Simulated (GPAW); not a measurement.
## V2CO2 MXene monolayer: dipole along the normal against field, fitted and tested on a withheld row

System: V2CO2 MXene monolayer, 2 O, 2 V and 1 C in the cell. Cell as run: a = 2.887, b = 2.887, c = 18.451 Å, angles 90.0, 90.0, 120.0°, 5 atoms. From the study “Screening of a field by V2CO2 MXene monolayer”.

Method: GPAW, PAW setups; layer in a repeated cell with vacuum, relaxation of atoms and in-plane cell; induced dipole against applied field (GPAW 26.7.0). Settings shared by all rows: cutoff 500 eV. One magnetic start was tried; another order may lie lower. The layer's cell and atoms come from the relaxation; spin-orbit coupling and temperature are left out.

Computed values, one withheld:

```
field (V/Å)  dipole along the normal (e·Å)
       -0.2                        -0.0441
       -0.1                              ?
      -0.05                        -0.0110
          0                        -0.0003
       0.05                         0.0110
        0.1                         0.0220
        0.2                         0.0441
        0.3                         0.0661
```

What dipole along the normal should the row at field = -0.1 V/Å hold? Fit a suitable law to the other rows.

**Law.** In a weak field the induced dipole is proportional to the field, so the points should lie on a straight line whose intercept is the permanent dipole. In symbols, p = c0 + c1 F, with dipole along the normal in e·Å.

**Fit.** Least squares on 7 rows: the means are 0.0571429 for F and 0.0125429 for the value; the sums about the means are Sxx = 0.162143 and Sxy = 0.0357529. So c1 = Sxy/Sxx = 0.220502 and c0 = 0.0125429 − c1 × 0.0571429 = -5.7269e-5.

```csv
field (V/Å),computed,fit,computed − fit
-0.2,-0.0441,-0.04416,0.00006
-0.05,-0.0110,-0.01108,0.00008
0,-0.0003,-0.00006,-0.00024
0.05,0.0110,0.01097,0.00003
0.1,0.0220,0.02199,0.00001
0.2,0.0441,0.04404,0.00006
0.3,0.0661,0.06609,0.00001
```

The slope, 0.221 e Å²/V, is the response of the cell; times 14.40 eV Å it is a polarisability volume α of 3.18 Å³. Over the cell's area of 7.219 Å², 4πα/A = 5.53 Å, which in a slab model is d (1 − 1/ε).

**Prediction.** At field = -0.1 V/Å the law predicts -0.02211 e·Å. The computed value is -0.0220 e·Å, 0.00011 above the prediction (0.5 % of it). The row lies between fitted rows, so this is an interpolation. The miss is about equal to the rms residual of the fit, 0.00010.

Wall times in the study that this comes from, which may hold more runs than are used here (GPAW, whole script, PBE, spin-polarised, V2CO2, 5 atoms, k-mesh 12×12, cutoff 500 eV): 8 runs, 89 s to 9.7 min each, on 1 thread of Arm Neoverse V2, shared host.

[Logs are printed without paths, hosts, clocks, repeated set-up lines and the standing remarks that a program may print on its own settings, such as how far it seeks lower states.]

[Hosts, paths, dates, database ids (printed as entryN), source tags and the programs' standing remarks are cut or masked in the printed files.]
